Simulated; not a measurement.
# Simulated STM of Ti(0001)-(√3×√3)R30°-I, fcc site, part 3 of 3

Aim: Tersoff-Hamann images and vacuum spectra of Ti(0001)-(√3×√3)R30°-I, fcc site.

Plane-wave DFT, PBE-D3(BJ), built-in PAW (the session's first sound run).

So far, work function, upper face (eV): step 2 (relaxing the slab) 3.76; step 3 (band densities for the images) 3.77.

## 4. Another functional: hamiltonian.xc = "r2scan"

This step: plane-wave DFT, r2SCAN, built-in PAW; Tersoff-Hamann images, but for the change named below.

The geometry is kept and the functional is r2SCAN; other changes against the main runs: but for the change named below files, cutoff 420 → 500 and no dispersion term, which doesn't act on the electrons.

File input.yaml:

```yaml
crystal:
  lattice:
    - [5.1095498823, 0.0, 0.0]
    - [2.5547749412, 4.425, 0.0]
    - [0.0, 0.0, 26.5561035637]
  atoms:
    - { symbol: Ti, position: [0.0, 0.3333333333, 0.3200770768] }
    - { symbol: Ti, position: [0.3333333333, 0.6666666667, 0.3200770768] }
    - { symbol: Ti, position: [0.6666666667, 0.0, 0.3200770768] }
    - { symbol: Ti, position: [1.7e-09, 0.0, 0.4082790223] }
    - { symbol: Ti, position: [0.3333333333, 0.3333333317, 0.4082790223] }
    - { symbol: Ti, position: [0.666666665, 0.6666666683, 0.4082790223] }
    - { symbol: Ti, position: [0.0023820351, 0.3309512982, 0.4952300752] }
    - { symbol: Ti, position: [0.3333333333, 0.6690487018, 0.4952300752] }
    - { symbol: Ti, position: [0.6642846316, 0.0, 0.4952300752] }
    - { symbol: Ti, position: [-0.0120536782, 0.0, 0.5769451183] }
    - { symbol: Ti, position: [0.3333333333, 0.3453870116, 0.5769451183] }
    - { symbol: Ti, position: [0.6787203449, 0.6546129884, 0.5769451183] }
    - { symbol: I, position: [0.3333333333, 1.0, 0.6606487574] }
kpoints:
  mp_grid: { grid: [12, 12, 1] }
hamiltonian:
  xc: r2scan
scf:
  occupations: { method: fermi_dirac, width: 0.05 }
  convergence: { dr2_threshold: 1.0e-09 }
  n_extra_bands: 26
efield:
  axis: 3
  dipole_correction: true
  ramp_position: 0.97
  ramp_width: 0.06
output:
  band_densities: [{ e_range: [-0.5, 0] }, { e_range: [0, 0.5] }]
  write_potential: true
  write_density: true
  volumetric_format: npy
```

Started as:

```
dft run input.yaml --threads 4 --pin off --max-ram 6144MiB --backend cpu --events-out ev --progress --plain --runs-dir out
```

Numbers of over 12 decimals in the logs are rounded to 6 here.

The log of the run:

```text
[...]
Crystal: 13 atoms, lattice volume = 600.427 Å³
Basis set: ecut = 500 eV, 15313 PW (Γ), exchange–correlation on 160×160×800 points (64 copies of the dense FFT grid, shifted against one another)
Bands: 107, of which v1, the nominal top of the filled ones, is band 81 counted from 1 (80 counted from 0)
Symmetry: 6 space group operations
[...]
k-points: 19 of 144 (time reversal used)
[...]
SCF iter   1: F=—  HF=-37576.711881 eV  |F-HF|=—  |Δ(HF+E_count)|=         —  Δρ=1.19e-2  dr2=9.25e0  dr2_τ=1.07e-1  ethr=1.77e-3  p=0.043 e·Å  D=1.29e-2 V/Å  ΔV_dip=-0.34 eV  dr2_dipole=4.03e0  V_vac-E_F(+/−)=3.51/3.86 eV  ⟨swp⟩=9.4  Hψ=9762  notcnv=0  defer=4
[...]
SCF iter  14: F=-37576.874334 eV  HF=-37576.874334 eV  |F-HF|=2.47e-10  |Δ(HF+E_count)|=  4.00e-10  Δρ=1.18e-7  dr2=8.22e-10  dr2_τ=3.00e-12  ethr=1.00e-12  p=0.102 e·Å  D=3.06e-2 V/Å  ΔV_dip=-0.81 eV  dr2_dipole=3.21e-10  V_vac-E_F(+/−)=3.78/4.59 eV  ⟨swp⟩=13.4  Hψ=5808  notcnv=0
SCF 1 converged in 14 iterations: F = -37576.874334 eV  dr2 = 8.22e-10
[...]
SCF converged after 14 iterations
Free energy (F): -37576.874334 eV
[...]
Internal energy: -37576.683993 eV  (E = F + TS)
E sigma→0 (E₀):  -37576.779164 eV
Entropy (-TS):   -0.190340 eV (-14.642 meV/atom)
Fermi energy:    2.795711 eV
Dipole field:    D = 0.030631 V/Å  (p = 0.101640 e·Å, saw-weighted, corrected)
Work function:   Φ+ = 3.7809 eV   Φ− = 4.5943 eV
[...]
--- Band table (eV; the first three rows and the last of 19) ---
  k-point 0: bands = [... 77 lower, 2.6996, 2.7656, 2.7656, 2.7739, 2.7933, 2.8747, 2.8801, 3.1479, ... 22 higher]
  k-point 1: bands = [... 77 lower, 2.6932, 2.7050, 2.7472, 2.7972, 2.8900, 2.9173, 2.9475, 3.1014, ... 22 higher]
  k-point 2: bands = [... 77 lower, 2.6524, 2.7205, 2.7531, 2.7996, 2.9147, 2.9800, 3.0572, 3.1273, ... 22 higher]
  k-point 18: bands = [... 77 lower, 2.2146, 2.7556, 2.7556, 2.8131, 2.8790, 2.8790, 3.2903, 3.3190, ... 22 higher]
--- Band densities, each state counted as filled ---
  window                                       electrons  max residual (eV)  cut levels
  e_range: [-0.5, 0]                            8.152778             4.1e-6           0
  e_range: [0, 0.5]                            11.138889             1.9e-5           0
```

Wall time 66 s (4 threads of Intel Xeon Platinum 8488C (Sapphire Rapids), shared host); peak memory 3.8 GiB.

This step gave:

```
energy at zero smearing        : -37576.7792 eV
work function, upper face      : 3.781 eV
work function, lower face      : 4.594 eV
dipole along the normal        : 0.1016 e·Å
decay constant at -0.5 V       : 1.194 Å⁻¹
decay constant at +0.5 V       : 1.113 Å⁻¹
step between the vacuum levels : -0.8134 eV
```

Tip height over the top atom over a1 and a2. Constant current at the density 9.533e-06 e/Å^3, sample bias -0.5 V.

Ten even steps from '_' (2.77 Å) to '@' (3.24 Å):
```
++**##%%%%@@@@@@@@@@%%##**==::..__..::--
==++**##%%%%@@@@@@@@@@%%##++--..____..::
::--++****##%%%%@@@@@@%%##**==::..____..
..::--==++**####%%%%%%%%##**++--..______
__....::--==++**##########**++==::..____
______....::--==++****####**++==--..____
__________....::--==++++**++++==--..____
______________....::--========--::....__
____........______....::--------::..____
__....::::::....______....::::::....____
....::--------::..________........______
..::--========--::....________________..
::--==++++**++++==--..______________....
--==++****####**++==--..__________....::
==++**##########**++==::..______....::--
++**####%%%%%%%%##**++--..______..::--==
****##%%%%@@@@@@%%##**==::..____..::--++
**##%%%%@@@@@@@@@@%%##++--..____..::==++
**##%%%%@@@@@@@@@@%%##**==::..__..::--++
++##%%%%@@@@@@@@@@@@%%##++--..____..--==
```
Columns: a1 from 0 to 0.95; rows upwards: a2 from 0 to 0.95.

Tip height over the top atom over a1 and a2. Constant current at the density 1.425e-05 e/Å^3, sample bias +0.5 V.

Ten even steps from '0' (2.63 Å) to '9' (3.36 Å):
```
45678999998765310013
34567899998875421012
23456788998876431001
12345677888776432000
01123456777766532100
00012345566665432100
00001123445555432100
00000011233444332100
00000000112223221100
01111111000111111100
12223221100000000001
23344433210000000011
34455554321000000112
45566665432100000123
45677776653210001123
56778887764320001234
56788998876431001234
56789999887542101234
56789999987653100134
56789999998754210123
```
Columns: a1 from 0 to 0.95; rows upwards: a2 from 0 to 0.95.

The work function comes to 3.78 eV, +0.01 eV from the first level.

## 5. Another functional: hamiltonian.xc = "rpbe"

This step: plane-wave DFT, RPBE, built-in PAW; Tersoff-Hamann images, but for the change named below.

The geometry is kept and the functional is RPBE; other changes against the main runs: but for the change named below files and no dispersion term, which doesn't act on the electrons.

input.yaml: that of step 4 with these lines changed.

```diff
@@ -22,3 +22,3 @@
 hamiltonian:
-  xc: r2scan
+  xc: rpbe
 scf:
```

The log of the run:

```text
[...]
Crystal: 13 atoms, lattice volume = 600.427 Å³
Basis set: ecut = 420 eV, 11771 PW (Γ)
Bands: 107, of which v1, the nominal top of the filled ones, is band 81 counted from 1 (80 counted from 0)
Symmetry: 6 space group operations
[...]
k-points: 19 of 144 (time reversal used)
[...]
SCF iter   1: F=—  HF=-37567.564800 eV  |F-HF|=—  |Δ(HF+E_count)|=         —  Δρ=8.47e-3  dr2=9.77e0  ethr=1.77e-3  p=0.043 e·Å  D=1.29e-2 V/Å  ΔV_dip=-0.34 eV  dr2_dipole=4.31e0  V_vac-E_F(+/−)=3.54/3.89 eV  ⟨swp⟩=9.7  Hψ=9631  notcnv=0  defer=4
[...]
SCF iter  12: F=-37567.493138 eV  HF=-37567.493138 eV  |F-HF|=5.09e-11  |Δ(HF+E_count)|=   3.21e-9  Δρ=2.24e-7  dr2=6.27e-10  ethr=1.00e-12  p=0.086 e·Å  D=2.58e-2 V/Å  ΔV_dip=-0.69 eV  dr2_dipole=1.46e-10  V_vac-E_F(+/−)=3.67/4.36 eV  ⟨swp⟩=13.9  Hψ=5427  notcnv=0
SCF 1 converged in 12 iterations: F = -37567.493138 eV  dr2 = 6.27e-10
[...]
SCF converged after 12 iterations
Free energy (F): -37567.493138 eV
[...]
Internal energy: -37567.290326 eV  (E = F + TS)
E sigma→0 (E₀):  -37567.391732 eV
Entropy (-TS):   -0.202812 eV (-15.601 meV/atom)
Fermi energy:    2.928421 eV
Dipole field:    D = 0.025844 V/Å  (p = 0.085754 e·Å, saw-weighted, corrected)
Work function:   Φ+ = 3.6725 eV   Φ− = 4.3588 eV
[...]
--- Band table (eV; the first three rows and the last of 19) ---
  k-point 0: bands = [... 77 lower, 2.8602, 2.8993, 2.9213, 2.9213, 2.9690, 3.0222, 3.0313, 3.2160, ... 22 higher]
  k-point 1: bands = [... 77 lower, 2.8384, 2.8524, 2.8815, 2.9425, 3.0413, 3.0820, 3.0925, 3.2696, ... 22 higher]
  k-point 2: bands = [... 77 lower, 2.7962, 2.8525, 2.8830, 2.9383, 3.0610, 3.1422, 3.1916, 3.2452, ... 22 higher]
  k-point 18: bands = [... 77 lower, 2.4129, 2.9155, 2.9155, 2.9664, 3.0213, 3.0213, 3.3820, 3.4105, ... 22 higher]
--- Band densities, each state counted as filled ---
  window                                       electrons  max residual (eV)  cut levels
  e_range: [-0.5, 0]                            8.638889             3.6e-6           0
  e_range: [0, 0.5]                            11.611111             1.9e-4           0
```

Run time: 33 s. Hardware: 4 threads; peak memory 2.4 GiB.

This step gave:

* energy at zero smearing: -37567.3917 eV
* work function, upper face: 3.672 eV
* work function, lower face: 4.359 eV
* dipole along the normal: 0.08575 e·Å
* decay constant at -0.5 V: 1.150 Å⁻¹
* decay constant at +0.5 V: 1.047 Å⁻¹
* step between the vacuum levels: -0.6863 eV

Tip height over the top atom over a1 and a2. Constant current at the density 1.473e-05 e/Å^3, sample bias -0.5 V.

Ten even steps from '0' (2.71 Å) to '9' (3.27 Å):
```
467899999876421123
356788999987531112
234677889887642101
123456778887643100
001234567777653200
000112345666543210
000011123445443210
001111111233332210
112222111112222111
123333221000111111
234454432100000111
345666543210000112
456777765320000123
567788876431001234
677889887642101234
678899998753111235
678999998764211234
578899999875311124
```
Columns: a1 from 0 to 0.944; rows upwards: a2 from 0 to 0.944.

Tip height over the top atom over a1 and a2. Constant current at the density 2.323e-05 e/Å^3, sample bias +0.5 V.

Values in Å, 12 rows by 16 columns, each cell a mean:
```
2.94 3.05 3.14 3.22 3.27 3.31 3.32 3.31 3.26 3.18 3.08 2.94 2.81 2.72 2.73 2.81
2.82 2.93 3.03 3.12 3.19 3.24 3.27 3.28 3.25 3.20 3.11 3.00 2.87 2.75 2.69 2.72
2.68 2.76 2.85 2.94 3.03 3.10 3.16 3.19 3.19 3.16 3.11 3.02 2.91 2.79 2.69 2.65
2.62 2.66 2.71 2.79 2.87 2.94 3.01 3.06 3.09 3.09 3.06 3.00 2.91 2.81 2.71 2.64
2.64 2.65 2.67 2.69 2.72 2.76 2.81 2.86 2.91 2.94 2.94 2.91 2.86 2.79 2.72 2.66
2.70 2.73 2.75 2.75 2.74 2.73 2.72 2.73 2.76 2.79 2.81 2.80 2.78 2.75 2.71 2.70
2.81 2.86 2.90 2.91 2.89 2.86 2.80 2.73 2.68 2.66 2.67 2.68 2.69 2.70 2.72 2.76
2.91 2.97 3.01 3.03 3.03 2.99 2.93 2.85 2.74 2.67 2.63 2.63 2.65 2.70 2.76 2.83
3.01 3.08 3.13 3.16 3.17 3.15 3.10 3.01 2.90 2.78 2.68 2.64 2.66 2.73 2.82 2.91
3.06 3.14 3.20 3.23 3.25 3.24 3.20 3.13 3.02 2.89 2.77 2.69 2.68 2.75 2.85 2.95
3.07 3.16 3.23 3.28 3.31 3.31 3.29 3.24 3.14 3.03 2.89 2.77 2.71 2.75 2.84 2.96
3.04 3.14 3.22 3.28 3.32 3.33 3.32 3.29 3.22 3.11 2.99 2.85 2.74 2.73 2.80 2.91
```
Columns: a1 from 0 to 0.944; rows upwards: a2 from 0 to 0.944.

The work function comes to 3.67 eV, -0.10 eV from the first level.

## 6. Varying the input

This step: plane-wave DFT, PBE-D3(BJ), built-in PAW; Tersoff-Hamann images.

A run with a changed input: it repeats the earlier run that gave the images with kpoints.mp_grid.grid from [12, 12, 1] to [4, 4, 1]; its output block differs too.

input.yaml: that of step 5 with these lines changed.

```diff
@@ -20,5 +20,6 @@
 kpoints:
-  mp_grid: { grid: [12, 12, 1] }
+  mp_grid: { grid: [4, 4, 1] }
 hamiltonian:
-  xc: rpbe
+  xc: pbe
+  dispersion: d3bj
 scf:
```

The log of the run:

```text
[...]
Crystal: 13 atoms, lattice volume = 600.427 Å³
Basis set: ecut = 420 eV, 11771 PW (Γ)
Bands: 107, of which v1, the nominal top of the filled ones, is band 81 counted from 1 (80 counted from 0)
Symmetry: 6 space group operations
[...]
k-points: 4 of 16 (time reversal used)
[...]
SCF iter   1: F=—  HF=-37511.673381 eV  |F-HF|=—  |Δ(HF+E_count)|=         —  Δρ=8.89e-3  dr2=1.18e1  ethr=1.77e-3  p=0.043 e·Å  D=1.29e-2 V/Å  ΔV_dip=-0.34 eV  dr2_dipole=5.36e0  V_vac-E_F(+/−)=3.64/3.99 eV  ⟨swp⟩=9.8  Hψ=2008  notcnv=0  defer=2
[...]
SCF iter  13: F=-37511.588784 eV  HF=-37511.588784 eV  |F-HF|=1.46e-10  |Δ(HF+E_count)|=  7.79e-10  Δρ=1.06e-7  dr2=1.95e-10  ethr=1.00e-12  p=0.087 e·Å  D=2.62e-2 V/Å  ΔV_dip=-0.70 eV  dr2_dipole=2.12e-11  V_vac-E_F(+/−)=3.78/4.47 eV  ⟨swp⟩=13.2  Hψ=1288  notcnv=0
SCF 1 converged in 13 iterations: F = -37511.588784 eV  dr2 = 1.95e-10
[...]
SCF converged after 13 iterations
Free energy (F): -37511.588784 eV
[...]
Internal energy: -37511.355662 eV  (E = F + TS)
E sigma→0 (E₀):  -37511.472223 eV
Entropy (-TS):   -0.233122 eV (-17.932 meV/atom)
Fermi energy:    2.821803 eV
Dipole field:    D = 0.026198 V/Å  (p = 0.086928 e·Å, saw-weighted, corrected)
Work function:   Φ+ = 3.7755 eV   Φ− = 4.4712 eV
[...]
--- Band table (eV) ---
  k-point 0: bands = [... 77 lower, 2.7390, 2.7713, 2.7989, 2.7989, 2.8571, 2.9054, 2.9182, 3.0915, ... 22 higher]
  k-point 1: bands = [... 77 lower, 2.6068, 2.6621, 2.8434, 2.8586, 2.9097, 2.9696, 2.9852, 3.1099, ... 22 higher]
  k-point 2: bands = [... 77 lower, 2.2347, 2.4428, 2.4751, 2.5069, 2.7480, 3.0733, 3.0929, 3.1104, ... 22 higher]
  k-point 3: bands = [... 77 lower, 2.4184, 2.7275, 2.7849, 2.8339, 2.8741, 2.8811, 3.1912, 3.2475, ... 22 higher]
--- Band densities, each state counted as filled ---
  window                                       electrons  max residual (eV)  cut levels
  e_range: [-0.5, 0]                            7.500000             2.7e-6           0
  e_range: [0, 0.5]                            13.375000             2.1e-5           0
```

It took 8.6 s on 4 threads; peak memory 1.4 GiB; 27 s of CPU time.

```tsv
quantity	this run	earlier run	difference
work function, upper face (eV)	3.776	3.774	0.0015
work function, lower face (eV)	4.471	4.470	7.9e-4
dipole along the normal (e·Å)	0.08693	0.08701	-8.3e-5
decay constant at -0.5 V (Å⁻¹)	1.153	1.171	-0.018
corrugation at -0.5 V, setpoint from 3 Å (Å)	0.5186	0.5610	-0.042
decay constant at +0.5 V (Å⁻¹)	1.119	1.067	0.052
corrugation at +0.5 V, setpoint from 3 Å (Å)	0.7266	0.7038	0.023
```

What moves beyond 0.01 in its unit (for the dipole 0.5 % and 5e-5 e·Å, for corrugations under 0.1 Å a tenth of their size): decay constant at +0.5 V (+0.0522 Å⁻¹), corrugation at -0.5 V, setpoint from 3 Å (-0.0424 Å), corrugation at +0.5 V, setpoint from 3 Å (+0.0228 Å) and decay constant at -0.5 V (-0.0182 Å⁻¹).

The change shows in the results, which are not taken further.

## 7. Varying the input

An input spoilt on purpose, to show how the run answers: it repeats the earlier run that gave the images with efield.amplitude to 3.0, and scf.max_iter set to 80; its output block differs too.

input.yaml: that of step 6 with these lines changed.

```diff
@@ -20,3 +20,3 @@
 kpoints:
-  mp_grid: { grid: [4, 4, 1] }
+  mp_grid: { grid: [12, 12, 1] }
 hamiltonian:
@@ -28,2 +28,3 @@
   n_extra_bands: 26
+  max_iter: 80
 efield:
@@ -33,2 +34,3 @@
   ramp_width: 0.06
+  amplitude: 3.0
 output:
```

The log of the run:

```text
[...]
Crystal: 13 atoms, lattice volume = 600.427 Å³
Basis set: ecut = 420 eV, 11771 PW (Γ)
Bands: 107, of which v1, the nominal top of the filled ones, is band 81 counted from 1 (80 counted from 0)
Symmetry: 6 space group operations
[...]
k-points: 19 of 144 (time reversal used)
[...]
SCF iter   1: F=—  HF=-37536.896551 eV  |F-HF|=—  |Δ(HF+E_count)|=         —  Δρ=6.86e-2  dr2=5.28e2  ethr=3.10e-3  p=4.961 e·Å  D=1.49e0 V/Å  ΔV_dip=-39.70 eV  dr2_dipole=8.17e1  V_vac-E_F(+/−)=28.40/6.25 eV  ⟨swp⟩=11.5  Hψ=12562  notcnv=0  defer=11
[...]
SCF iter  19: F=-37518.707891 eV  HF=-37518.707891 eV  |F-HF|=8.73e-11  |Δ(HF+E_count)|=   2.36e-9  Δρ=2.56e-7  dr2=4.48e-10  ethr=1.00e-12  p=4.680 e·Å  D=1.41e0 V/Å  ΔV_dip=-37.45 eV  dr2_dipole=1.29e-11  V_vac-E_F(+/−)=24.61/0.69 eV  ⟨swp⟩=28.0  Hψ=15469  notcnv=0
WARN: efield: at this solve's end the planar-averaged density reaches 2.44e-3 e/Å³ inside the ramp window [0.9323, 0.1773] (bound 1e-5 e/Å³); the window's nearer edge stands 3.79 Å from this solve's nearest atom along the axis. Its free energy, forces, stress, dipole, levels and responses can be off, and this figure does not tell by how much. The cell may have no vacuum along `efield.axis`. A short vacuum, a low `basis.ecutwfc` or `basis.ecutrho_ratio` and negative occupations (`scf.occupations.method`) can put density there. See the manual's quickstart, § The vacuum guard
SCF 1 converged in 19 iterations: F = -37518.707891 eV  dr2 = 4.48e-10
[...]
SCF converged after 19 iterations
Free energy (F): -37518.707891 eV
[...]
Internal energy: -37518.514199 eV  (E = F + TS)
E sigma→0 (E₀):  -37518.611045 eV
Entropy (-TS):   -0.193692 eV (-14.899 meV/atom)
Fermi energy:    0.736783 eV
Dipole field:    D = 1.410271 V/Å  (p = 4.679518 e·Å, saw-weighted, corrected)
Work function:   not extracted (applied field tilts the vacuum); planar V_es + V_field profile in the machine report
[...]
Vacuum region:   at the solve's end the planar-averaged density reaches 2.44e-3 e/Å³ inside the ramp window [0.9323, 0.1773] (bound 1e-5 e/Å³)
[...]
--- Band table (eV; the first three rows and the last of 19) ---
  k-point 0: bands = [... 77 lower, 0.6737, 0.6737, 0.7295, 0.7295, 0.7621, 0.8520, 0.8574, 1.0323, ... 22 higher]
  k-point 1: bands = [... 77 lower, 0.6202, 0.6408, 0.6663, 0.7474, 0.8651, 0.8937, 0.9199, 1.0746, ... 22 higher]
  k-point 2: bands = [... 77 lower, 0.5677, 0.6163, 0.6767, 0.7339, 0.8707, 0.9759, 1.0147, 1.0234, ... 22 higher]
  k-point 18: bands = [... 77 lower, 0.2298, 0.7157, 0.7157, 0.7397, 0.8551, 0.8551, 1.1845, 1.2122, ... 22 higher]
--- Band densities, each state counted as filled ---
  window                                       electrons  max residual (eV)  cut levels
  e_range: [-0.5, 0]                            8.041667             5.3e-6           0
  e_range: [0, 0.5]                            11.708333             3.2e-5           0
```

Elapsed: 73 s, on 4 threads; peak memory 2.3 GiB.

```tsv
quantity	this run	earlier run	difference
dipole along the normal (e·Å)	4.680	0.08701	4.6
decay constant at -0.5 V (Å⁻¹)	2.104	1.171	0.93
corrugation at -0.5 V, setpoint from 3 Å (Å)	0.6268	0.5610	0.066
decay constant at +0.5 V (Å⁻¹)	2.075	1.067	1.0
corrugation at +0.5 V, setpoint from 3 Å (Å)	0.6462	0.7038	-0.058
```

The applied field differs between the two, so the dipoles differ in any case.

Besides the dipole, what moves beyond 0.01 in its unit (for the dipole 0.5 % and 5e-5 e·Å, for corrugations under 0.1 Å a tenth of their size): decay constant at +0.5 V (+1.01 Å⁻¹), decay constant at -0.5 V (+0.933 Å⁻¹), corrugation at -0.5 V, setpoint from 3 Å (+0.0659 Å) and corrugation at +0.5 V, setpoint from 3 Å (-0.0576 Å).

In so strong a field the program warns of density in the ramp of the sawtooth; these numbers are not the system's.

## 8. Summary of results

* work function: 3.77 eV
* filled states, sample bias -0.1 V, setpoint the mean density at 3 Å: corrugation 0.38 Å, highest over I
* filled states, sample bias -0.1 V, setpoint the mean density at 5 Å: corrugation 0.19 Å, highest over I
* filled states, sample bias -0.5 V, setpoint the mean density at 3 Å: corrugation 0.56 Å, highest over I
* filled states, sample bias -0.5 V, setpoint the mean density at 5 Å: corrugation 0.21 Å, highest over I
* filled states, sample bias -1 V, setpoint the mean density at 3 Å: corrugation 0.67 Å, highest over I
* filled states, sample bias -1 V, setpoint the mean density at 5 Å: corrugation 0.26 Å, highest over I
* empty states, sample bias +0.1 V, setpoint the mean density at 3 Å: corrugation 0.38 Å, highest over I
* empty states, sample bias +0.1 V, setpoint the mean density at 5 Å: corrugation 0.082 Å, highest over I
* empty states, sample bias +0.5 V, setpoint the mean density at 3 Å: corrugation 0.70 Å, highest over I
* empty states, sample bias +0.5 V, setpoint the mean density at 5 Å: corrugation 0.24 Å, highest over I
* empty states, sample bias +1 V, setpoint the mean density at 3 Å: corrugation 0.76 Å, highest over I
* empty states, sample bias +1 V, setpoint the mean density at 5 Å: corrugation 0.25 Å, highest over I

In words: The bright spots lie over I in the filled states and over I in the empty states, with corrugations from 0.082 to 0.76 Å. Between 3 and 5 Å the density falls as exp(−2κz) with κ from 1.00 to 1.19 Å⁻¹, so the current drops by a factor of 7.4 to 11 per ångström. Windows of 0.1 eV or less hold few states of the mesh, so their images are sensitive to sampling. The Tersoff-Hamann model takes an s-wave tip and leaves out forces between tip and sample. The in-plane cell was held at the value typed in, not relaxed. Spin-orbit coupling is left out, which matters for the bands of elements this heavy.

[Logs are printed without paths, hosts, clocks, repeated set-up lines and the standing remarks that a program may print on its own settings, such as how far it seeks lower states.]

[Hosts, paths, dates, database ids (printed as entryN), source tags and the programs' standing remarks are cut or masked in the printed files.]
